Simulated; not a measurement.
# 2H-CrOSe bilayer (AA) in a perpendicular field, part 3 of 4

What dipole does a perpendicular field induce in the 2H-CrOSe bilayer (AA)? A positive field points along +c.

Plane-wave DFT, PBE-D3(BJ), built-in PAW (set soft_1); PAW set soft_1 (the session's first sound run).

So far. Step 7 (Atoms held, field 0.2 V/Å): The dipole is -0.0302 e·Å, 0.0829 e·Å from its value without field. Step 8 (Single point, field 0.3 V/Å): The dipole is 0.0113 e·Å, 0.124 e·Å from its value without field.

## Step 9: Response, atoms held

This step: plane-wave DFT, PBE-D3(BJ), built-in PAW (set soft_1); response to a field along the normal, atoms held; PAW set soft_1.

The dipoles give the slope, and the difference of two potentials shows where the field is screened.

Numbers from this step:

- equivalent conductor thickness p/(ε₀AE): 10.29 Å
- distance between the outer atoms: 8.553 Å

The dipole of the cell by applied field:

```csv
applied field (V/Å),dipole of the cell (e·Å)
-0.050,-0.134
0.000,-0.113
0.050,-0.0925
0.100,-0.0717
0.200,-0.0302
0.300,0.0113
```

Local field over the applied field, running mean. From the potentials at -0.05 and 0.05 V/Å; running mean over 2.5 Å. Table of local field over applied field by z:

z (Å), local field over applied field and a bar:
```
        5      0.995 ##############################
        6      0.958 #############################
        7      0.767 #######################
        8      0.418 #############
        9      0.110 ###
       10      0.021 #
       11      0.015 
       12      0.011 
       13      0.015 
       14      0.010 
       15      0.002 
       16      0.015 
       17      0.137 ####
       18      0.456 ##############
       19      0.803 ########################
       20      0.975 #############################
       21      0.998 ##############################
       22      1.000 ##############################
```

The induced electron density oscillates, so the rows of the table below give means over windows of 1 Å about each position, cut where the curve ends. Its maxima inside the range that stand out by 2 % of the span (Å: e/Å³ per V/Å): 7.8: 0.00373, 10.8: 0.00164, 11.4: 2.0e-4, 13.9: 1.6e-4, 16.2: 2.7e-4, 16.8: 3.8e-4, 17.6: -0.00136. Its minima: 10.3: -0.00108, 11.1: -7.1e-4, 12.2: -1.8e-4, 15.9: -5.9e-4, 16.5: -4.9e-4, 17.3: -0.00241, 18.1: -0.00412.

Electrons, planar mean, per unit field. Induced electron density against z; means over each step:

```csv
z (Å),induced electron density (e/Å³ per V/Å)
5,2.5e-5
6,2.3e-4
7,0.00153
8,0.00301
9,8.3e-4
10,-4.9e-4
11,3.6e-4
12,-6.1e-5
13,-1.5e-5
14,1.1e-4
15,6.1e-5
16,-2.0e-4
17,-9.0e-4
18,-0.00303
19,-0.00132
20,-1.3e-4
21,-8.7e-6
22,-6.2e-7
```

By hand: between -0.05 and 0.05 V/Å the dipole changes by 0.04145 e·Å, a slope of 0.4145 e·Å²/V. A perfect conductor of thickness t has p = ε₀AEt, so t = 180.95 × 0.4145 / 7.289 = 10.29 Å (e/ε₀ = 180.95 V·Å, A in Å²).

The induced dipole is that of a conductor 10.29 Å thick.

## Step 10: Relaxing in the field, field 0.1 V/Å

This step: plane-wave DFT, PBE-D3(BJ), built-in PAW (set soft_1); PAW set soft_1.

Now the atoms may follow the field. A weak field makes forces of meV/Å to tens of meV/Å, so the force tolerance is set well below the usual one.

Input file input.yaml:

```yaml
crystal:
  lattice:
    - [2.9010728667, 0.0, 0.0]
    - [-1.4505364334, 2.5124028008, 0.0]
    - [0.0, 0.0, 26.5527847584]
  atoms:
    - { symbol: Se, position: [0.3333333333, 0.6666666667, 0.3389474996] }
    - { symbol: Cr, position: [0.0, 0.0, 0.4035078209] }
    - { symbol: O, position: [0.3333333333, 0.6666666667, 0.4419235824] }
    - { symbol: Se, position: [0.3333333333, 0.6666666667, 0.5584028662] }
    - { symbol: Cr, position: [0.0, 0.0, 0.6236716915] }
    - { symbol: O, position: [0.3333333333, 0.6666666667, 0.6610525004] }
kpoints:
  mp_grid: { grid: [12, 12, 1] }
hamiltonian:
  xc: pbe
  dispersion: d3bj
  pseudopotentials: { kind: paw, paw: { folder: soft_1 } }
scf:
  occupations: { method: fermi_dirac, width: 0.05 }
  convergence: { dr2_threshold: 1.0e-10 }
efield:
  axis: 3
  dipole_correction: true
  ramp_position: 0.9382
  ramp_width: 0.1032
  amplitude: 0.1
relax:
  f_tol: 0.001
  max_steps: 60
output:
  write_potential: true
  write_density: true
  volumetric_format: npy
```

Started as:

```
$ dft run input.yaml --threads 4 --pin off --max-ram 6144MiB --backend cpu --events-out ev --progress --plain --runs-dir out
```

Numbers of over 12 decimals in the logs are rounded to 6 here.

Output:

```text
[...]
Crystal: 6 atoms, lattice volume = 193.534 Å³
Basis set: ecut = 420 eV, 3785 PW (Γ), exchange–correlation on 40×40×360 points (8 copies of the dense FFT grid, shifted against one another)
Bands: 44, of which v1, the nominal top of the filled ones, is band 36 counted from 1 (35 counted from 0)
Symmetry: 6 space group operations
[...]
k-points: 19 of 144 (time reversal used)
[...]
SCF iter   1: F=—  HF=-18840.762934 eV  |F-HF|=—  |Δ(HF+E_count)|=         —  Δρ=1.64e-1  dr2=5.68e1  ethr=3.10e-3  p=0.044 e·Å  D=4.07e-2 V/Å  ΔV_dip=-1.08 eV  dr2_dipole=1.71e-1  V_vac-E_F(+/−)=4.93/3.70 eV  ⟨swp⟩=9.8  Hψ=3657  notcnv=0
[...]
SCF iter  18: F=-18830.534794 eV  HF=-18830.534794 eV  |F-HF|=2.68e-9  |Δ(HF+E_count)|=   1.15e-8  Δρ=1.51e-7  dr2=7.05e-11  ethr=1.00e-12  p=-0.072 e·Å  D=-6.75e-2 V/Å  ΔV_dip=1.79 eV  dr2_dipole=8.86e-12  V_vac-E_F(+/−)=7.21/3.10 eV  ⟨swp⟩=6.4  Hψ=4825  notcnv=0
SCF 1 converged in 18 iterations: F = -18830.534794 eV  dr2 = 7.05e-11
[...]
relax step   1: F+E_penalty+E_count = -18830.53479406 eV  Δ(F+E_penalty+E_count) = +0.000e0 eV  max|allowed force component| = 2.575e-2 eV/Å  Δτ_max = 0.0000 Å  (18 SCF iters, accepted)
[...]
SCF iter   9: F=-18830.534810 eV  HF=-18830.534810 eV  |F-HF|=8.77e-10  |Δ(HF+E_count)|=   7.32e-9  Δρ=1.17e-7  dr2=7.99e-11  ethr=1.00e-12  p=-0.072 e·Å  D=-6.72e-2 V/Å  ΔV_dip=1.78 eV  dr2_dipole=1.52e-11  V_vac-E_F(+/−)=7.20/3.11 eV  ⟨swp⟩=7.0  Hψ=4621  notcnv=0
SCF 2 converged in 9 iterations: F = -18830.534810 eV  dr2 = 7.99e-11
relax step   2: F+E_penalty+E_count = -18830.53481028 eV  Δ(F+E_penalty+E_count) = -1.623e-5 eV  max|allowed force component| = 1.441e-2 eV/Å  Δτ_max = 0.0016 Å  (9 SCF iters, accepted)
SCF iter   1: F=—  HF=-18830.534851 eV  |F-HF|=—  |Δ(HF+E_count)|=         —  Δρ=1.96e-4  dr2=6.26e-5  ethr=1.07e-6  p=-0.072 e·Å  D=-6.72e-2 V/Å  ΔV_dip=1.78 eV  dr2_dipole=3.60e-6  V_vac-E_F(+/−)=7.20/3.10 eV  ⟨swp⟩=2.0  Hψ=1482  notcnv=0  defer=7
[...]
SCF iter   9: F=-18830.534817 eV  HF=-18830.534817 eV  |F-HF|=1.31e-10  |Δ(HF+E_count)|=   3.87e-9  Δρ=1.13e-7  dr2=4.11e-11  ethr=1.00e-12  p=-0.072 e·Å  D=-6.70e-2 V/Å  ΔV_dip=1.78 eV  dr2_dipole=5.35e-12  V_vac-E_F(+/−)=7.19/3.11 eV  ⟨swp⟩=6.9  Hψ=4675  notcnv=0
SCF 3 converged in 9 iterations: F = -18830.534817 eV  dr2 = 4.11e-11
relax step   3: F+E_penalty+E_count = -18830.53481702 eV  Δ(F+E_penalty+E_count) = -6.742e-6 eV  max|allowed force component| = 1.956e-3 eV/Å  Δτ_max = 0.0020 Å  (9 SCF iters, accepted)
SCF iter   1: F=—  HF=-18830.534813 eV  |F-HF|=—  |Δ(HF+E_count)|=         —  Δρ=6.30e-5  dr2=5.28e-6  ethr=9.54e-8  p=-0.072 e·Å  D=-6.70e-2 V/Å  ΔV_dip=1.78 eV  dr2_dipole=1.14e-7  V_vac-E_F(+/−)=7.19/3.11 eV  ⟨swp⟩=2.1  Hψ=1496  notcnv=0  defer=7
[...]
SCF iter   9: F=-18830.534818 eV  HF=-18830.534818 eV  |F-HF|=6.55e-11  |Δ(HF+E_count)|=  5.09e-11  Δρ=5.11e-8  dr2=1.40e-11  ethr=1.00e-12  p=-0.072 e·Å  D=-6.70e-2 V/Å  ΔV_dip=1.78 eV  dr2_dipole=2.34e-12  V_vac-E_F(+/−)=7.19/3.11 eV  ⟨swp⟩=6.4  Hψ=4378  notcnv=0
SCF 4 converged in 9 iterations: F = -18830.534818 eV  dr2 = 1.40e-11
relax step   4: F+E_penalty+E_count = -18830.53481757 eV  Δ(F+E_penalty+E_count) = -5.412e-7 eV  max|allowed force component| = 3.637e-4 eV/Å  Δτ_max = 0.0006 Å  (9 SCF iters, accepted)
[...]
the band table was solved once a step of the walk had ended and its energy, with any forces and stress, was formed, with the checks that follow a solve (3754 applications of the Hamiltonian). They found nothing against the state; the energy, forces and stress were not computed again (output.eigenvalues in the input reference)
WARN: The input density's exchange-correlation potential varies sharply where the density is thin. Do not read a vacuum level from v_tot or v_xc, or from such a field of the output density. On a cell that repeats whose density bears no net charge and no dipole along the vacuum's axis use v_es (v_loc + v_h of the components); under efield.dipole_correction with no amplitude use v_es + v_field, which holds any external [...]
SCF converged after 9 iterations
Free energy (F): -18830.534818 eV
[...]
Internal energy: -18830.515058 eV  (E = F + TS)
E sigma→0 (E₀):  -18830.524938 eV
Entropy (-TS):   -0.019760 eV (-3.293 meV/atom)
Fermi energy:    2.197215 eV
Dipole field:    D = -0.067014 V/Å  (p = -0.071674 e·Å, saw-weighted, corrected)
Work function:   not extracted (applied field tilts the vacuum); planar V_es + V_field profile in the machine report
[...]
--- Forces (eV/Å), atoms counted from 1 ---
  atom   1  Se    -0.00000000    -0.00000000     0.00005429
  atom   2  Cr     0.00000000     0.00000000    -0.00016590
  atom   3  O     -0.00000000    -0.00000000    -0.00001282
  atom   4  Se    -0.00000000    -0.00000000     0.00036445
  atom   5  Cr     0.00000000     0.00000000    -0.00015346
  atom   6  O     -0.00000000    -0.00000000    -0.00008200
  max |Σ_I F_I| component: 4.57e-6 eV/Å
--- Band table (eV; the first three rows and the last of 19) ---
  k-point 0: bands = [... 32 lower, 0.9038, 0.9038, 2.1978, 2.4686, 3.5909, 3.5909, 3.8698, 3.8698, ... 4 higher]
  k-point 1: bands = [... 32 lower, 0.7089, 0.8316, 2.0927, 2.3592, 3.5420, 3.6204, 3.8125, 3.8971, ... 4 higher]
  k-point 2: bands = [... 32 lower, 0.4934, 0.6813, 1.7434, 2.0055, 3.1897, 3.3653, 3.5972, 3.7259, ... 4 higher]
  k-point 18: bands = [... 32 lower, -0.7224, -0.1480, 0.9683, 1.1009, 2.1430, 2.2357, 3.1889, 3.3867, ... 4 higher]
--- Relaxed structure (4 steps of the walk, 4 accepted, 0 SCFs on fresh bases) ---
  F+E_penalty+E_count = -18830.53481757 eV   max|allowed force component| = 3.637e-4 eV/Å
  atoms:
    - { symbol: Se, position: [0.333333, 0.666667, 0.338943] }
    - { symbol: Cr, position: [0, -3.700710568483196e-17, 0.403506] }
    - { symbol: O, position: [0.333333, 0.666667, 0.441906] }
    - { symbol: Se, position: [0.333333, 0.666667, 0.558411] }
    - { symbol: Cr, position: [0, -3.7015692345198953e-17, 0.623714] }
    - { symbol: O, position: [0.333333, 0.666667, 0.661026] }
```

It took 53 s on 4 threads of AMD EPYC 7571, shared host; peak memory 0.61 GiB.

No atom moved by 0.005 Å in the relaxation.

Numbers from this step:

| Item | Value |
| --- | --- |
| energy at zero smearing | -18830.5249 eV |
| dipole along the normal | -0.07167 e·Å |

The relaxation took 4 steps and lowered the energy by 2.4e-5 eV; the largest force on the free atoms ends at 3.6e-4 eV/Å.

The dipole is -0.0717 e·Å, 0.0415 e·Å from its value without field.

## Step 11: Field on, atoms free, field -0.1 V/Å

The opposite sign, again from the field-free geometry; the difference of the two cancels what relaxes without a field.

input.yaml: that of step 10 with these lines changed.

```diff
@@ -26,3 +26,3 @@
   ramp_width: 0.1032
-  amplitude: 0.1
+  amplitude: -0.1
 relax:
```

Output:

```text
[...]
Crystal: 6 atoms, lattice volume = 193.534 Å³
Basis set: ecut = 420 eV, 3785 PW (Γ), exchange–correlation on 40×40×360 points (8 copies of the dense FFT grid, shifted against one another)
Bands: 44, of which v1, the nominal top of the filled ones, is band 36 counted from 1 (35 counted from 0)
Symmetry: 6 space group operations
[...]
F+E_penalty+E_count = -18830.55752849 eV   max|allowed force component| = 4.849e-4 eV/Å
  atoms:
    - { symbol: Se, position: [0.333333, 0.666667, 0.338943] }
    - { symbol: Cr, position: [0, -3.70070991071786e-17, 0.403506] }
    - { symbol: O, position: [0.333333, 0.666667, 0.441933] }
    - { symbol: Se, position: [0.333333, 0.666667, 0.558398] }
    - { symbol: Cr, position: [0, -3.7001091000429244e-17, 0.623639] }
    - { symbol: O, position: [0.333333, 0.666667, 0.661086] }
[key lines of the parts left out:]
SCF converged after 9 iterations
Free energy (F): -18830.557528 eV
Fermi energy:    2.197191 eV
Dipole field:    D = -0.145288 V/Å  (p = -0.155391 e·Å, saw-weighted, corrected)
```

Wall time 60 s (4 threads); peak memory 0.61 GiB; 3.8 min of CPU time.

Hardly anything moved in the relaxation; the energy changed by under 0.2 meV an atom.

This step gave:

| Property | Result |
| --- | --- |
| energy at zero smearing | -18830.5480 eV |
| dipole along the normal | -0.1554 e·Å |

The relaxation took 5 steps and lowered the energy by 2.2e-5 eV; the largest force on the free atoms ends at 4.9e-4 eV/Å.

The dipole is -0.155 e·Å, -0.0422 e·Å from its value without field.

## Step 12: Response, atoms relaxed

This step: plane-wave DFT, PBE-D3(BJ), built-in PAW (set soft_1); response to a field along the normal, atoms relaxed; PAW set soft_1.

The same analysis on the two relaxed runs holds the ionic part too; their mesh is coarser, so small differences from the held value can come from that.

Numbers from this step:

- equivalent conductor thickness p/(ε₀AE): 10.39 Å
- distance between the outer atoms: 8.554 Å

Table of dipole of the cell by applied field:

```csv
applied field (V/Å),dipole of the cell (e·Å)
-0.1000,-0.155
0.1000,-0.0717
```

Local field over the applied field, running mean. From the potentials at -0.1 and 0.1 V/Å; running mean over 2.5 Å. The local field over applied field by z:

```csv
z (Å),local field over applied field
5,0.995
6,0.958
7,0.765
8,0.417
9,0.109
10,-0.00166
11,0.0322
12,0.0138
13,0.0216
14,0.0179
15,0.0215
16,-0.113
17,0.0737
18,0.460
19,0.785
20,0.972
21,0.998
22,1.000
```

The induced electron density oscillates, so the rows of the table below give means over windows of 1.92 Å about each position, cut where the curve ends. Its maxima inside the range that stand out by 2 % of the span (Å: e/Å³ per V/Å): 8.0: 0.00378, 11.4: 0.00558, 13.3: -1.2e-4, 15.0: 0.0112, 17.0: 0.0416. Its minima: 10.3: -0.00108, 12.1: -0.00582, 14.6: -0.0124, 16.2: -0.0356, 18.0: -0.0143.

Electrons, planar mean, per unit field. Induced electron density against z; means over each step:

```csv
z (Å),induced electron density (e/Å³ per V/Å)
5.09,5.0e-5
7.01,0.00175
8.93,0.00113
10.85,0.00158
12.77,-0.00180
14.69,-9.2e-4
16.61,0.00361
18.53,-0.00533
20.45,-7.5e-5
22.37,-7.4e-7
```

The induced dipole is that of a conductor 10.39 Å thick.

## Step 13: With spin-orbit coupling, k-mesh 12×12×1

This step: plane-wave DFT, PBE, fully relativistic PAW with spin-orbit coupling; PAW set soft_1.

Heavy atoms split their bands by spin-orbit coupling, so this run uses fully relativistic files and two-component states.

input.yaml, the sections that differ from step 11:

```yaml
kpoints:
  mp_grid: { grid: [12, 12, 1] }
  band_path:
    path: [[0, 0, 0], [0.5, 0, 0], [0.33333333, 0.33333333, 0], [0, 0, 0]]
    npoints: 16
hamiltonian:
  xc: pbe
  pseudopotentials: { kind: paw_fr, paw: { folder: soft_1 } }
magnetization:
  noncollinear: true
  spin_orbit: true
scf:
  occupations: { method: fermi_dirac, width: 0.05 }
  convergence: { dr2_threshold: 1.0e-09 }
efield:
  axis: 3
  dipole_correction: true
  ramp_position: 0.97
  ramp_width: 0.06
  amplitude: 0
# crystal, output: as in step 11
# relax: removed
```

Output:

```text
[...]
non-collinear run that drives no moment, with spin-orbit: no starting moment large enough to seed its density (crystal.atoms[].spin), no starting occupations that ask for one, no magnetisation constraint and no magnetic field, so the semilocal B_xc is pinned to zero
Crystal: 6 atoms, lattice volume = 193.534 Å³
Basis set: ecut = 420 eV, 3785 PW (Γ)
Bands: 88, of which v1, the nominal top of the filled ones, is band 72 counted from 1 (71 counted from 0)
Symmetry: 6 space group operations + 6 with time reversal
[...]
k-points: 19 of 144 (time reversal used)
Projection manifold: j_resolved (fully-relativistic pseudo-atomic orbitals)
[...]
SCF iter   1: F=—  HF=-18839.822951 eV  |F-HF|=—  |Δ(HF+E_count)|=         —  Δρ=1.64e-1  dr2=5.69e1  dr2_m=0.00e0 (ungated)  ethr=3.10e-3  |M|=0.00e0 ∫|m|=0.00e0 μB  |m|>n=0.0e0 m-floor=0.0e0 τ_xc=0.0e0  β_m=0.30  p=-0.000 e·Å  D=-1.24e-8 V/Å  ΔV_dip=0.00 eV  dr2_dipole=1.42e-1  V_vac-E_F(+/−)=4.36/4.36 eV  ⟨swp⟩=10.8  Hψ=9018  notcnv=0
[...]
spin=Noncollinear: Resta preconditioning applied to the charge; magnetization (m_x, m_y, m_z) channels mix plain (no charge-response kernel on spin).
SCF iter   2: F=—  HF=-18832.112773 eV  |F-HF|=—  |Δ(HF+E_count)|=    7.71e0  Δρ=8.99e-2  dr2=2.77e1  dr2_m=0.00e0 (ungated)  ethr=3.10e-3  |M|=0.00e0 ∫|m|=0.00e0 μB  |m|>n=0.0e0 m-floor=0.0e0 τ_xc=0.0e0  β_m=0.60  p=-0.052 e·Å  D=-4.88e-2 V/Å  ΔV_dip=1.30 eV  dr2_dipole=3.51e-1  V_vac-E_F(+/−)=8.07/6.77 eV  ⟨swp⟩=4.1  Hψ=4604  notcnv=0  defer=48
[...]
spin=Noncollinear: LDOS preconditioning applied to the charge; magnetization (m_x, m_y, m_z) channels mix plain (no charge-response kernel on spin).
SCF iter   3: F=—  HF=-18830.632594 eV  |F-HF|=—  |Δ(HF+E_count)|=    1.48e0  Δρ=5.34e-2  dr2=9.74e0  dr2_m=0.00e0 (ungated)  ethr=3.10e-3  |M|=0.00e0 ∫|m|=0.00e0 μB  |m|>n=0.0e0 m-floor=0.0e0 τ_xc=0.0e0  β_m=0.52  p=-0.098 e·Å  D=-9.20e-2 V/Å  ΔV_dip=2.44 eV  dr2_dipole=9.18e-3  V_vac-E_F(+/−)=5.84/3.39 eV  ⟨swp⟩=4.2  Hψ=3460  notcnv=0  defer=78
[...]
SCF iter  16: F=-18829.601197 eV  HF=-18829.601197 eV  |F-HF|=3.89e-10  |Δ(HF+E_count)|=   1.25e-9  Δρ=2.13e-7  dr2=1.47e-10  dr2_m=0.00e0 (ungated)  ethr=1.39e-12  |M|=0.00e0 ∫|m|=0.00e0 μB  |m|>n=0.0e0 m-floor=0.0e0 τ_xc=0.0e0  p=-0.114 e·Å  D=-1.06e-1 V/Å  ΔV_dip=2.82 eV  dr2_dipole=2.67e-11  V_vac-E_F(+/−)=6.59/3.77 eV  ⟨swp⟩=11.1  Hψ=5069  notcnv=0
SCF 1 converged in 16 iterations: F = -18829.601197 eV  dr2 = 1.47e-10
[...]
SCF converged after 16 iterations
Magnetization: |M| = 0.0000 μB,  M = (+0.0000, +0.0000, +0.0000) μB
Absolute magnetization: 0.0000 μB (∫|m|)
  site 0: m = (+0.0000, +0.0000, +0.0000) μB, |m| = 0.0000 μB  (R = 0.99 Å)
  site 1: m = (+0.0000, +0.0000, +0.0000) μB, |m| = 0.0000 μB  (R = 0.81 Å)
  site 2: m = (+0.0000, +0.0000, +0.0000) μB, |m| = 0.0000 μB  (R = 0.81 Å)
  site 3: m = (+0.0000, +0.0000, +0.0000) μB, |m| = 0.0000 μB  (R = 0.99 Å)
  site 4: m = (+0.0000, +0.0000, +0.0000) μB, |m| = 0.0000 μB  (R = 0.80 Å)
  site 5: m = (+0.0000, +0.0000, +0.0000) μB, |m| = 0.0000 μB  (R = 0.80 Å)
Free energy (F): -18829.601197 eV
[...]
Internal energy: -18829.581892 eV  (E = F + TS)
E sigma→0 (E₀):  -18829.591545 eV
Entropy (-TS):   -0.019304 eV (-3.217 meV/atom)
Fermi energy:    2.169687 eV
Dipole field:    D = -0.106272 V/Å  (p = -0.113662 e·Å, saw-weighted, corrected)
Work function:   Φ+ = 6.5935 eV   Φ− = 3.7717 eV
[...]
--- Band table (eV; the first three rows and the last of 19) ---
  k-point 0: bands = [... 68 lower, 2.1699, 2.1699, 2.4284, 2.4284, 3.5635, 3.5635, 3.5637, 3.5637, ... 12 higher]
  k-point 1: bands = [... 68 lower, 2.0627, 2.0674, 2.3166, 2.3223, 3.4998, 3.5262, 3.5879, 3.6009, ... 12 higher]
  k-point 2: bands = [... 68 lower, 1.7090, 1.7236, 1.9575, 1.9773, 3.1531, 3.1687, 3.3217, 3.3368, ... 12 higher]
  k-point 18: bands = [... 68 lower, 0.9062, 0.9839, 1.0349, 1.1131, 2.1097, 2.1255, 2.2003, 2.2173, ... 12 higher]
```

Elapsed: 4.1 min, on 4 threads; peak memory 1.9 GiB.

Numbers from this step:

| Item | Value |
| --- | --- |
| energy at zero smearing | -18829.5915 eV |
| work function, upper face | 6.593 eV |
| work function, lower face | 3.772 eV |
| dipole along the normal | -0.1137 e·Å |
| step between the vacuum levels | 2.822 eV |

The electronic bands at the labelled points (eV, zero at the Fermi level):

```csv
point,band 69,band 70,band 71,band 72,band 73,band 74,band 75,band 76
Γ,0.00,0.00,0.26,0.26,1.39,1.39,1.39,1.39
halfway,-0.93,-0.91,-0.69,-0.67,0.43,0.45,0.60,0.62
M,-1.11,-1.11,-0.85,-0.85,0.27,0.27,0.38,0.38
halfway,-1.04,-0.99,-0.85,-0.80,0.08,0.10,0.18,0.19
K,-1.26,-1.19,-1.13,-1.06,-0.06,-0.04,0.03,0.05
halfway,-0.98,-0.93,-0.75,-0.70,0.31,0.33,0.46,0.49
Γ,0.00,0.00,0.26,0.26,1.39,1.39,1.39,1.39
```

The work function of the upper face is 6.59 eV.

## Step 14: With spin-orbit coupling, k-mesh 12×12×1, field 0.1 V/Å

The same in a field along the normal.

input.yaml: that of step 13 with these lines changed.

```diff
@@ -14,5 +14,3 @@
   mp_grid: { grid: [12, 12, 1] }
-  band_path:
-    path: [[0, 0, 0], [0.5, 0, 0], [0.33333333, 0.33333333, 0], [0, 0, 0]]
-    npoints: 16
+  band_path: { path: [[0, 0, 0], [0.12, 0, 0]], npoints: 24 }
 hamiltonian:
@@ -29,5 +27,5 @@
   dipole_correction: true
-  ramp_position: 0.97
-  ramp_width: 0.06
-  amplitude: 0
+  ramp_position: 0.9382
+  ramp_width: 0.1032
+  amplitude: 0.1
 output:
```

Output:

```text
[...]
Crystal: 6 atoms, lattice volume = 193.534 Å³
Basis set: ecut = 420 eV, 3785 PW (Γ)
Bands: 88, of which v1, the nominal top of the filled ones, is band 72 counted from 1 (71 counted from 0)
Symmetry: 6 space group operations + 6 with time reversal
[...]
k-points: 19 of 144 (time reversal used)
[...]
k-point 0: bands = [... 68 lower, 2.1934, 2.1934, 2.4619, 2.4619, 3.5862, 3.5862, 3.5865, 3.5865, ... 12 higher]
  k-point 1: bands = [... 68 lower, 2.0860, 2.0907, 2.3495, 2.3553, 3.5224, 3.5489, 3.6106, 3.6237, ... 12 higher]
  k-point 2: bands = [... 68 lower, 1.7319, 1.7466, 1.9894, 2.0093, 3.1724, 3.1870, 3.3493, 3.3640, ... 12 higher]
  k-point 18: bands = [... 68 lower, 0.9276, 1.0052, 1.0633, 1.1416, 2.1327, 2.1484, 2.2279, 2.2450, ... 12 higher]
[key lines of the parts left out:]
SCF converged after 15 iterations
Magnetization: |M| = 0.0000 μB,  M = (+0.0000, +0.0000, +0.0000) μB
Free energy (F): -18829.591901 eV
Fermi energy:    2.194560 eV
Dipole field:    D = -0.067539 V/Å  (p = -0.072235 e·Å, saw-weighted, corrected)
```

It took 2.9 min on 4 threads; peak memory 1.9 GiB.

Numbers from this step:

| Quantity | Value |
| --- | --- |
| energy at zero smearing | -18829.5822 eV |
| dipole along the normal | -0.07224 e·Å |

The dipole is -0.0722 e·Å.

(Continued in part 4 of 4.)

[Logs are printed without paths, hosts, clocks, repeated set-up lines and the standing remarks that a program may print on its own settings, such as how far it seeks lower states.]

[Hosts, paths, dates, database ids (printed as entryN), source tags and the programs' standing remarks are cut or masked in the printed files.]

[Maps of the electrostatic potential energy from the program leave out the sawtooth potential of an applied field or a dipole correction, so their vacuum need not be flat; planar profiles and work functions include it.]
